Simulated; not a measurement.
# Calculated records

## Zn in Pt(111), 2x2: scattering by a point defect

The cell holds 44 atoms: 43 Pt and 1 Zn. Cell: a = 5.546 Å, b = 5.546 Å, c = 24.958 Å, α = 86.8°, β = 93.2°, γ = 120.0°. It derives from Pt. Regions: lead, 24 atoms (24 Pt); scattering region, 20 atoms (19 Pt and 1 Zn). The structure is stacked along c, and the current runs across the ab planes.

| Property | Result |
| --- | --- |
| method | plane-wave DFT, PBE, PAW files; ballistic transport by layer matching (Landauer), zero bias; PAW set soft_1 (and 1 further level or step) |
| program | unnamed code |
| settings of one run | cutoff 420 eV, 5×5×1 k-mesh, Fermi-Dirac occupations, smearing width 0.1 eV, face Pt(111), defect Zn, site substitutional, lateral cell 2x2, PAW set soft 1 |
| cost | 1 run, 7.8 min in all on 4 threads of Arm Neoverse V1, shared host (the runs of this entry) |
| notes | Spin-orbit coupling is left out, which matters for Pt. |
| share of channels that pass, rigid | 0.689 |
| area resistance, rigid | 0.222 fΩ m² |
| resistivity per at.% from the area resistance, times 3/4, rigid | 2.94 µΩ cm |

The plane of defects adds 0.22 fΩ m². Scaled to one atomic per cent that is 3.9 µΩ cm as it stands and 2.9 with the factor 3/4 for isotropic scattering on a spherical Fermi surface; with the reflection in place of the resistance taken as linear in the density it would be 2.0. These are rough estimates of the dilute value, not bounds. One Zn in each 2x2 cell reflects 31 % of the lead's channels.

[Hosts, paths, dates, database ids (printed as entryN), source tags and the programs' standing remarks are cut or masked in the printed files.]
